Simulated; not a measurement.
# The stack of Zr2COS MXene under 2H-MoSSe, shifted by a third of the diagonal between two gates, part 2 of 3

Aim: screening and gap of the neutral stack of Zr2COS MXene under 2H-MoSSe, shifted by a third of the diagonal between oppositely charged gates.

Plane-wave DFT, PBE-D3(BJ), built-in PAW.

So far. Step 2 (Relaxing the slab): The lattice constant a goes from 3.269 to 3.310 Å.

### 3. Gated layer, displacement field 0

The slab is cut off from its images along the normal. Two sheets of opposite charge stand for the gates, so the stack stays neutral in a displacement field; barriers ahead of the sheets keep electrons from leaking to them. The uncharged case sets the zero.

The cell differs from the one that the last finished run ended in (c 54.980 → 53.781 Å).

input.yaml

```yaml
crystal:
  lattice:
    - [3.3095060103, 0.0, 0.0]
    - [-1.6547530052, 2.8661162789, 0.0]
    - [0.0, 0.0, 53.7805989051]
  atoms:
    - { symbol: S, position: [0.3333333333, 0.6666666667, 0.3904753838] }
    - { symbol: Zr, position: [0.6666666667, 0.3333333333, 0.4209290564] }
    - { symbol: C, position: [0.0, 0.0, 0.445753386] }
    - { symbol: Zr, position: [0.3333333333, 0.6666666667, 0.4718993935] }
    - { symbol: O, position: [0.6666666667, 0.3333333333, 0.4889258287] }
    - { symbol: Se, position: [0.6666666667, 0.3333333333, 0.5504015106] }
    - { symbol: Mo, position: [0.3333333333, 0.6666666667, 0.5815695821] }
    - { symbol: S, position: [0.6666666667, 0.3333333333, 0.6095246162] }
  periodic: [true, true, false]
  symmetry: { detect: true }
kpoints:
  mp_grid: { grid: [24, 24, 1] }
  band_path:
    path: [[0, 0, 0], [0.5, 0, 0], [0.33333333, 0.33333333, 0], [0, 0, 0]]
    npoints: 16
hamiltonian:
  xc: pbe
  dispersion: d3bj
scf:
  occupations: { method: fermi_dirac, width: 0.05 }
  convergence: { dr2_threshold: 1.0e-10 }
output:
  forces: true
  eigenvalues: true
  dos: { projected: true, e_range: [-3, 3], de: 0.01 }
  write_potential: true
  write_density: true
  volumetric_format: npy
  elf: true
external_charges:
  - { charge: 0, barrier: 10, axis: 3, height: 35.281, sigma: 0.25 }
  - { charge: 0, barrier: 10, axis: 3, height: 18.5, sigma: 0.25 }
```

The run is started by

```bash
> dft run input.yaml --threads 4 --pin off --max-ram 6144MiB --backend cpu --events-out ev --progress --plain --runs-dir out
```

Numbers of over 12 decimals in the logs are rounded to 6 here.

The program printed:

```text
[...]
Crystal: 8 atoms, lattice volume = 510.132 Å³
Basis set: ecut = 420 eV, 10151 PW (Γ), exchange–correlation on 48×48×720 points (8 copies of the dense FFT grid, shifted against one another)
Bands: 46, of which v1, the nominal top of the filled ones, is band 38 counted from 1 (37 counted from 0)
Symmetry: 6 space group operations
[...]
k-points: 61 of 576 (time reversal used)
[...]
SCF iter   1: F=—  HF=-21425.847070 eV  |F-HF|=—  |Δ(HF+E_count)|=         —  Δρ=2.32e-3  dr2=8.74e-2  ethr=1.77e-3  ⟨swp⟩=13.3  Hψ=18965  notcnv=0  defer=11
[...]
SCF iter  15: F=-21425.851317 eV  HF=-21425.851317 eV  |F-HF|=4.37e-10  |Δ(HF+E_count)|=  1.16e-10  Δρ=4.76e-8  dr2=1.42e-11  ethr=1.00e-12  ⟨swp⟩=23.4  Hψ=23255  notcnv=0
SCF 1 converged in 15 iterations: F = -21425.851317 eV  dr2 = 1.42e-11
[...]
NSCF: frozen V_eff on 49 k-points
WARN: The output density's exchange-correlation potential varies sharply where the density is thin. Do not read a vacuum level from v_tot or v_xc, or from such a field of the output density. On a cell that repeats whose density bears no net charge and no dipole along the vacuum's axis use v_es (v_loc + v_h of the components); under efield.dipole_correction with no amplitude use v_es + v_field, which holds any externa [...]
SCF converged after 15 iterations
Free energy (F): -21425.851317 eV
[...]
Internal energy: -21425.844434 eV  (E = F + TS)
E sigma→0 (E₀):  -21425.847875 eV
Entropy (-TS):   -0.006882 eV (-0.860 meV/atom)
Fermi energy:    -5.710854 eV
[...]
--- Forces (eV/Å), atoms and charges each counted from 1 ---
  atom   1  S     -0.00000000    -0.00000000     0.10086141
  atom   2  Zr     0.00000000     0.00000000    -0.01737023
  atom   3  C     -0.00000000    -0.00000000     0.00436145
  atom   4  Zr     0.00000000     0.00000000     0.00664700
  atom   5  O      0.00000000    -0.00000000    -0.00976029
  atom   6  Se     0.00000000     0.00000000    -0.00186816
  atom   7  Mo     0.00000000     0.00000000    -0.00921505
  atom   8  S      0.00000000     0.00000000    -0.08221750
  external charge   1     0.00000000     0.00000000     0.09340459
  external charge   2     0.00000000     0.00000000    -0.08484494
  max |Σ_I F_I| component, the external charges' with the atoms': 1.72e-6 eV/Å
--- Band table (eV; the first three rows and the last of 61) ---
  k-point 0: bands = [... 34 lower, -6.8780, -5.8845, -5.4093, -5.4093, -4.3152, -4.3152, -4.2461, -3.4369, ... 4 higher]
  k-point 1: bands = [... 34 lower, -6.8130, -5.9009, -5.6163, -5.5149, -4.3737, -4.2046, -4.0849, -3.4852, ... 4 higher]
  k-point 2: bands = [... 34 lower, -6.7392, -6.0474, -5.9495, -5.7399, -4.4993, -3.9722, -3.8084, -3.6113, ... 4 higher]
  k-point 60: bands = [... 34 lower, -8.0689, -7.9550, -7.8694, -6.1657, -4.7832, -3.7466, -3.1946, -3.1861, ... 4 higher]
```

It took 2.6 min on 4 threads of Arm Neoverse N1, shared host; peak memory 1.8 GiB; 10 min of CPU time.

Numbers from this step:

```yaml
energy_at_zero_smearing: -21425.8479 eV
potential_beyond_the_upper_barrier_and_gate_less_the_barrier_from_the_fermi_level: 5.480 eV
```

Running mean over a fixed 2.5 Å (it still follows the layers) of the planar mean; beyond a gate it holds the 10 eV model barrier. The electron's electrostatic potential energy less the Fermi level by z:

z (Å), electron's electrostatic potential energy less the Fermi level (eV) and a bar from the least value:
```
        4       15.9 ##############################
        6       15.9 ##############################
        8       15.9 ##############################
       10       15.9 ##############################
       12       15.9 ##############################
       14       15.9 ##############################
       16       15.9 ##############################
       18       12.9 ##########################
       20        1.5 #############
       22       -9.6 #
       24       -9.3 #
       26       -9.1 #
       28        2.1 ##############
       30       -6.8 ####
       32      -10.1 
       34        2.3 ##############
       36       13.3 ###########################
       38       15.5 #############################
       40       15.5 #############################
       42       15.5 #############################
       44       15.5 #############################
       46       15.5 #############################
       48       15.5 #############################
```

The density of states has structure finer than the step of the table below, so its rows give means over 0.2 eV, whole bins alone (the curve runs from -3 to 1.99 eV). Peaks (eV: height): -2.62: 10.3, -2.49: 14.9, -2.25: 10.0, -2.07: 13.0, -1.41: 12.1, 1.54: 13.5, 1.77: 17.0.

The density of states by energy, zero at the Fermi level; means over each step:

energy (eV), density of states (states/eV a cell) and a bar:
```
     -2.8        5.4 ###################
     -2.6        7.1 ###########################
     -2.4        7.5 #############################
     -2.2        7.6 #############################
     -2.0        7.9 ##############################
     -1.8        4.8 #################
     -1.6        4.9 #################
     -1.4        6.9 ##########################
     -1.2        3.5 ###########
     -1.0        5.9 ######################
     -0.8        5.2 ###################
     -0.6        2.5 #######
     -0.4        1.2 ##
     -0.2        0.8 
      0.0        0.9 #
      0.2        1.0 #
      0.4        1.0 #
      0.6        1.1 #
      0.8        1.3 ##
      1.0        2.0 #####
      1.2        2.4 #######
      1.4        4.1 ##############
      1.6        5.9 ######################
      1.8        7.3 ###########################
```

Projected DOS per atom over height of the atomic layer and energy from the Fermi level. Layers: S Zr C Zr O Se Mo S from below.

Ten even steps from '0' (0.00 states/eV) to '9' (3.28 states/eV), each cell a mean:
```
01010291
01010271
00010291
01010010
01010000
01010000
01000000
01000000
00000000
00000000
00000010
20000030
40100051
30100162
51200201
40200312
20100312
22200534
23310442
55611100
33411111
22200032
```
Columns: height of the atomic layer (Å) from 21 to 32.8 (not evenly spaced); rows upwards: energy from the Fermi level (eV) from -2.98 to 1.97.

Electronic bands along the path, in eV, zero at the Fermi level:

| point | band 35 | band 36 | band 37 | band 38 | band 39 | band 40 | band 41 | band 42 |
| --- | --- | --- | --- | --- | --- | --- | --- | --- |
| Γ | -1.17 | -0.17 | 0.30 | 0.30 | 1.40 | 1.40 | 1.46 | 2.27 |
| halfway | -1.63 | -1.16 | -0.95 | -0.70 | 0.43 | 1.60 | 1.84 | 2.35 |
| M | -1.36 | -1.34 | -0.96 | -0.68 | -0.10 | 1.48 | 1.91 | 2.43 |
| halfway | -2.19 | -2.03 | -1.54 | -0.70 | 1.06 | 1.36 | 2.23 | 2.74 |
| K | -2.36 | -2.24 | -2.16 | -0.45 | 0.93 | 1.96 | 2.52 | 2.52 |
| halfway | -1.78 | -1.44 | -1.09 | -0.97 | 1.28 | 1.39 | 1.68 | 1.81 |
| Γ | -1.17 | -0.17 | 0.30 | 0.30 | 1.40 | 1.40 | 1.46 | 2.27 |

Force by atom:

| atom | x (eV/Å) | y (eV/Å) | z (eV/Å) | size |
| --- | --- | --- | --- | --- |
| S1 | 0.000 | 0.000 | 0.101 | 0.101 |
| Zr2 | 0.000 | 0.000 | -0.017 | 0.017 |
| C3 | 0.000 | 0.000 | 0.004 | 0.004 |
| Zr4 | 0.000 | 0.000 | 0.007 | 0.007 |
| O5 | 0.000 | 0.000 | -0.010 | 0.010 |
| Se6 | 0.000 | 0.000 | -0.002 | 0.002 |
| Mo7 | 0.000 | 0.000 | -0.009 | 0.009 |
| S8 | 0.000 | 0.000 | -0.082 | 0.082 |

ELF in the ca plane at fractional y = 0.333, with atoms of Zr and O and Se and S within 0.2 Å of it. It is the smooth field of the valence electrons, not physical close to the nuclei.

Ten even steps from '0' (0.00) to '9' (0.94), each cell a mean:
```
43112577620278887752137888875310000000000000
12126888840389856763258758998520000000000000
11137747850389623663257306998630000000000000
11137868840389734763257537998630000000000000
32114788730278877752247888987410000000000000
54111245410146777632225777653100000000000000
74233111000012333212322332210000000000000000
74233100000000122112321121000000000000000000
64211122200024565422223565421000000000000000
```
Columns run along c (16.0 Å, from fractional 0.45 to 0.74 of the cell), rows up along a (3.3 Å). Atoms in or near the plane, at fractional coordinates: O at (0.49, 0.67), Se at (0.55, 0.67), S at (0.61, 0.67).

Electrostatic potential energy in the ca plane at fractional y = 0.333, with atoms of Zr and O and Se and S within 0.2 Å of it. With pseudopotentials it is smooth inside the atoms' cores, unlike the true potential.

Ten even steps from '0' (-49 eV) to '9' (10 eV), each cell a mean:
```
22467776666678887754456666654467888899999999
00156777751257887644545777621136888899999999
00036777730037887546644777502126788899999999
00046777740047887545544777511126788899999999
00357777664478887644446777642257888899999999
55667766566778887766566666666677888899999999
67777765456777888777776545677778888899999999
77777765456777888777776545677788888899999999
66677765556778888777776655677778888899999999
```
Columns run along c (16.0 Å, from fractional 0.42 to 0.71 of the cell; values clipped at the 3rd and 97th percentile), rows up along a (3.3 Å). Atoms in or near the plane, at fractional coordinates: Zr at (0.42, 0.67), O at (0.49, 0.67), Se at (0.55, 0.67), S at (0.61, 0.67).

Valence density in the ca plane at fractional y = 0.333, with atoms of Zr and O and Se and S within 0.2 Å of it. It is the smooth field of the valence electrons, not physical close to the nuclei.

Ten steps, logarithmic in the rise over the least value, from '0' (0 e/Å³) to '9' (28 e/Å³), each cell a mean:
```
33211111122210000123322111222221000000000000
55421001135531000246742111233331000000000000
55531001246642001269962111231232100000000000
55521001246641001258852111232332000000000000
44311101124421000134532111233321000000000000
22111111111110000012221111122210000000000000
11111112221000000001111222111000000000000000
11112222221000000000111222110000000000000000
11111111111100000011111122111100000000000000
```
Columns run along c (16.0 Å, from fractional 0.42 to 0.71 of the cell), rows up along a (3.3 Å). Atoms in or near the plane, at fractional coordinates: Zr at (0.42, 0.67), O at (0.49, 0.67), Se at (0.55, 0.67), S at (0.61, 0.67).

There is no gap.

### 4. Gated layer, displacement field 0.543 V/nm

input.yaml, as its differences from that of step 3:

```diff
@@ -30,3 +30,2 @@
   eigenvalues: true
-  dos: { projected: true, e_range: [-3, 3], de: 0.01 }
   write_potential: true
@@ -34,5 +33,6 @@
   volumetric_format: npy
-  elf: true
 external_charges:
   - { charge: 0, barrier: 10, axis: 3, height: 35.281, sigma: 0.25 }
+  - { charge: -0.002846, axis: 3, height: 36.781, sigma: 0.33 }
   - { charge: 0, barrier: 10, axis: 3, height: 18.5, sigma: 0.25 }
+  - { charge: 0.002846, axis: 3, height: 17.0, sigma: 0.33 }
```

The program printed:

```text
[...]
Crystal: 8 atoms, lattice volume = 510.132 Å³
Basis set: ecut = 420 eV, 10151 PW (Γ), exchange–correlation on 48×48×720 points (8 copies of the dense FFT grid, shifted against one another)
Bands: 46, of which v1, the nominal top of the filled ones, is band 38 counted from 1 (37 counted from 0)
Symmetry: 6 space group operations
[...]
k-points: 61 of 576 (time reversal used)
[...]
SCF iter   1: F=—  HF=-21434.288028 eV  |F-HF|=—  |Δ(HF+E_count)|=         —  Δρ=6.70e-2  dr2=2.44e2  ethr=3.10e-3  ⟨swp⟩=12.8  Hψ=20162  notcnv=0  defer=18
[...]
SCF iter  24: F=-21425.852113 eV  HF=-21425.852113 eV  |F-HF|=3.64e-11  |Δ(HF+E_count)|=   2.89e-9  Δρ=7.40e-8  dr2=3.50e-11  ethr=1.00e-12  ⟨swp⟩=23.4  Hψ=32017  notcnv=0
SCF 1 converged in 24 iterations: F = -21425.852113 eV  dr2 = 3.50e-11
[...]
SCF converged after 24 iterations
Free energy (F): -21425.852113 eV
[...]
Internal energy: -21425.844905 eV  (E = F + TS)
E sigma→0 (E₀):  -21425.848509 eV
Entropy (-TS):   -0.007209 eV (-0.901 meV/atom)
Fermi energy:    -5.729885 eV
[...]
--- Forces (eV/Å), atoms and charges each counted from 1 ---
  atom   1  S     -0.00000000     0.00000000     0.09769683
  atom   2  Zr     0.00000000     0.00000000    -0.00797332
  atom   3  C     -0.00000000    -0.00000000    -0.00295092
  atom   4  Zr     0.00000000     0.00000000     0.01757009
  atom   5  O      0.00000000     0.00000000    -0.01890977
  atom   6  Se     0.00000000     0.00000000     0.00036197
  atom   7  Mo     0.00000000     0.00000000    -0.00879221
  atom   8  S      0.00000000     0.00000000    -0.08322283
  external charge   1     0.00000000     0.00000000     0.09215632
  external charge   2     0.00000000     0.00000000    -0.00007755
  external charge   3     0.00000000     0.00000000    -0.08593915
  external charge   4     0.00000000     0.00000000     0.00007700
  max |Σ_I F_I| component, the external charges' with the atoms': 3.52e-6 eV/Å
--- Band table (eV; the first three rows and the last of 61) ---
  k-point 0: bands = [... 34 lower, -6.8987, -5.8594, -5.4315, -5.4315, -4.3347, -4.3347, -4.2675, -3.4133, ... 4 higher]
  k-point 1: bands = [... 34 lower, -6.8333, -5.8759, -5.6385, -5.5371, -4.3940, -4.2242, -4.1056, -3.4619, ... 4 higher]
  k-point 2: bands = [... 34 lower, -6.7588, -6.0683, -5.9264, -5.7620, -4.5196, -3.9918, -3.8285, -3.5899, ... 4 higher]
  k-point 60: bands = [... 34 lower, -8.0607, -7.9826, -7.8770, -6.1435, -4.7614, -3.7657, -3.2114, -3.1633, ... 4 higher]
```

The job ended after 3.2 min (4 threads; peak memory 1.6 GiB).

This step gave:

```yaml
energy_at_zero_smearing: -21425.8485 eV
potential_beyond_the_upper_barrier_and_gate_less_the_barrier_from_the_fermi_level: 5.689 eV
```

The electronic bands at the labelled points (eV, zero at the Fermi level):

| point | band 35 | band 36 | band 37 | band 38 | band 39 | band 40 | band 41 | band 42 |
| --- | --- | --- | --- | --- | --- | --- | --- | --- |
| Γ | -1.17 | -0.13 | 0.30 | 0.30 | 1.40 | 1.40 | 1.46 | 2.32 |
| halfway | -1.59 | -1.16 | -0.90 | -0.70 | 0.43 | 1.64 | 1.88 | 2.39 |
| M | -1.37 | -1.30 | -0.92 | -0.68 | -0.10 | 1.52 | 1.95 | 2.43 |
| halfway | -2.18 | -2.01 | -1.55 | -0.66 | 1.06 | 1.40 | 2.28 | 2.74 |
| K | -2.33 | -2.25 | -2.15 | -0.41 | 0.97 | 1.96 | 2.52 | 2.57 |
| halfway | -1.78 | -1.40 | -1.10 | -0.93 | 1.28 | 1.43 | 1.68 | 1.85 |
| Γ | -1.17 | -0.13 | 0.30 | 0.30 | 1.40 | 1.40 | 1.46 | 2.32 |

Force by atom:

| atom | x (eV/Å) | y (eV/Å) | z (eV/Å) | size |
| --- | --- | --- | --- | --- |
| S1 | 0.0000 | 0.0000 | 0.0977 | 0.0977 |
| Zr2 | 0.0000 | 0.0000 | -0.0080 | 0.0080 |
| C3 | 0.0000 | 0.0000 | -0.0030 | 0.0030 |
| Zr4 | 0.0000 | 0.0000 | 0.0176 | 0.0176 |
| O5 | 0.0000 | 0.0000 | -0.0189 | 0.0189 |
| Se6 | 0.0000 | 0.0000 | 0.0004 | 0.0004 |
| Mo7 | 0.0000 | 0.0000 | -0.0088 | 0.0088 |
| S8 | 0.0000 | 0.0000 | -0.0832 | 0.0832 |

There is no gap.

Of the bands kept, 3 cross the Fermi level on this path.

### 5. Gated layer, displacement field 1.09 V/nm

input.yaml, as its differences from that of step 4:

```diff
@@ -35,4 +35,4 @@
   - { charge: 0, barrier: 10, axis: 3, height: 35.281, sigma: 0.25 }
-  - { charge: -0.002846, axis: 3, height: 36.781, sigma: 0.33 }
+  - { charge: -0.005691, axis: 3, height: 36.781, sigma: 0.33 }
   - { charge: 0, barrier: 10, axis: 3, height: 18.5, sigma: 0.25 }
-  - { charge: 0.002846, axis: 3, height: 17.0, sigma: 0.33 }
+  - { charge: 0.005691, axis: 3, height: 17.0, sigma: 0.33 }
```

The program printed:

```text
[...]
Crystal: 8 atoms, lattice volume = 510.132 Å³
Basis set: ecut = 420 eV, 10151 PW (Γ), exchange–correlation on 48×48×720 points (8 copies of the dense FFT grid, shifted against one another)
Bands: 46, of which v1, the nominal top of the filled ones, is band 38 counted from 1 (37 counted from 0)
Symmetry: 6 space group operations
[...]
k-points: 61 of 576 (time reversal used)
[...]
--- Band table (eV; the first three rows and the last of 61) ---
  k-point 0: bands = [... 34 lower, -6.9133, -5.8412, -5.4465, -5.4465, -4.3472, -4.3472, -4.2819, -3.3968, ... 4 higher]
  k-point 1: bands = [... 34 lower, -6.8474, -5.8576, -5.6535, -5.5520, -4.4074, -4.2368, -4.1193, -3.4456, ... 4 higher]
  k-point 2: bands = [... 34 lower, -6.7720, -6.0832, -5.9089, -5.7769, -4.5331, -4.0046, -3.8419, -3.5749, ... 4 higher]
  k-point 60: bands = [... 34 lower, -8.0575, -8.0029, -7.8788, -6.1282, -4.7466, -3.7781, -3.2221, -3.1470, ... 4 higher]
[key lines of the parts left out:]
SCF converged after 24 iterations
Free energy (F): -21425.851910 eV
Fermi energy:    -5.741424 eV
```

Wall time 3.1 min (4 threads); peak memory 1.6 GiB.

The electronic bands at the labelled points (eV, zero at the Fermi level):

| point | band 35 | band 36 | band 37 | band 38 | band 39 | band 40 | band 41 | band 42 |
| --- | --- | --- | --- | --- | --- | --- | --- | --- |
| Γ | -1.17 | -0.10 | 0.29 | 0.29 | 1.39 | 1.39 | 1.46 | 2.34 |
| halfway | -1.56 | -1.16 | -0.87 | -0.71 | 0.42 | 1.66 | 1.91 | 2.42 |
| M | -1.37 | -1.28 | -0.89 | -0.69 | -0.10 | 1.55 | 1.97 | 2.43 |
| halfway | -2.18 | -1.99 | -1.55 | -0.63 | 1.06 | 1.43 | 2.30 | 2.74 |
| K | -2.32 | -2.26 | -2.14 | -0.39 | 0.99 | 1.96 | 2.52 | 2.59 |
| halfway | -1.79 | -1.38 | -1.10 | -0.90 | 1.28 | 1.45 | 1.68 | 1.87 |
| Γ | -1.17 | -0.10 | 0.29 | 0.29 | 1.39 | 1.39 | 1.46 | 2.34 |

There is no gap.

Of the bands kept, 3 cross the Fermi level on this path.

### 6. Gated layer, displacement field 2.17 V/nm

input.yaml, as its differences from that of step 5:

```diff
@@ -30,2 +30,3 @@
   eigenvalues: true
+  dos: { projected: true, e_range: [-3, 3], de: 0.01 }
   write_potential: true
@@ -33,6 +34,7 @@
   volumetric_format: npy
+  elf: true
 external_charges:
   - { charge: 0, barrier: 10, axis: 3, height: 35.281, sigma: 0.25 }
-  - { charge: -0.005691, axis: 3, height: 36.781, sigma: 0.33 }
+  - { charge: -0.011383, axis: 3, height: 36.781, sigma: 0.33 }
   - { charge: 0, barrier: 10, axis: 3, height: 18.5, sigma: 0.25 }
-  - { charge: 0.005691, axis: 3, height: 17.0, sigma: 0.33 }
+  - { charge: 0.011383, axis: 3, height: 17.0, sigma: 0.33 }
```

The program printed:

```text
[...]
Crystal: 8 atoms, lattice volume = 510.132 Å³
Basis set: ecut = 420 eV, 10151 PW (Γ), exchange–correlation on 48×48×720 points (8 copies of the dense FFT grid, shifted against one another)
Bands: 46, of which v1, the nominal top of the filled ones, is band 38 counted from 1 (37 counted from 0)
Symmetry: 6 space group operations
[...]
k-points: 61 of 576 (time reversal used)
[...]
--- Band table (eV; the first three rows and the last of 61) ---
  k-point 0: bands = [... 34 lower, -6.9338, -5.8147, -5.4662, -5.4662, -4.3626, -4.3626, -4.3009, -3.3741, ... 4 higher]
  k-point 1: bands = [... 34 lower, -6.8668, -5.8313, -5.6733, -5.5716, -4.4243, -4.2524, -4.1370, -3.4234, ... 4 higher]
  k-point 2: bands = [... 34 lower, -6.7897, -6.1035, -5.8833, -5.7965, -4.5502, -4.0203, -3.8594, -3.5547, ... 4 higher]
  k-point 60: bands = [... 34 lower, -8.0569, -8.0330, -7.8758, -6.1077, -4.7274, -3.7935, -3.2347, -3.1243, ... 4 higher]
[key lines of the parts left out:]
SCF converged after 19 iterations
Free energy (F): -21425.848619 eV
Fermi energy:    -5.753826 eV
```

Wall time 3 min (4 threads); peak memory 1.8 GiB.

There is no gap.

[end of part 2 of 3]

[Logs are printed without paths, hosts, clocks, repeated set-up lines and the standing remarks that a program may print on its own settings, such as how far it seeks lower states.]

[Hosts, paths, dates, database ids (printed as entryN), source tags and the programs' standing remarks are cut or masked in the printed files.]

[Maps of the electrostatic potential energy from the program leave out the sawtooth potential of an applied field or a dipole correction, so their vacuum need not be flat; planar profiles and work functions include it.]

[The density of states shown here was stored with 400 of the rows of the run's finer table, so its peaks can read low, often by over a quarter, or be missed, and its means over a window can be off by a tenth or more.]
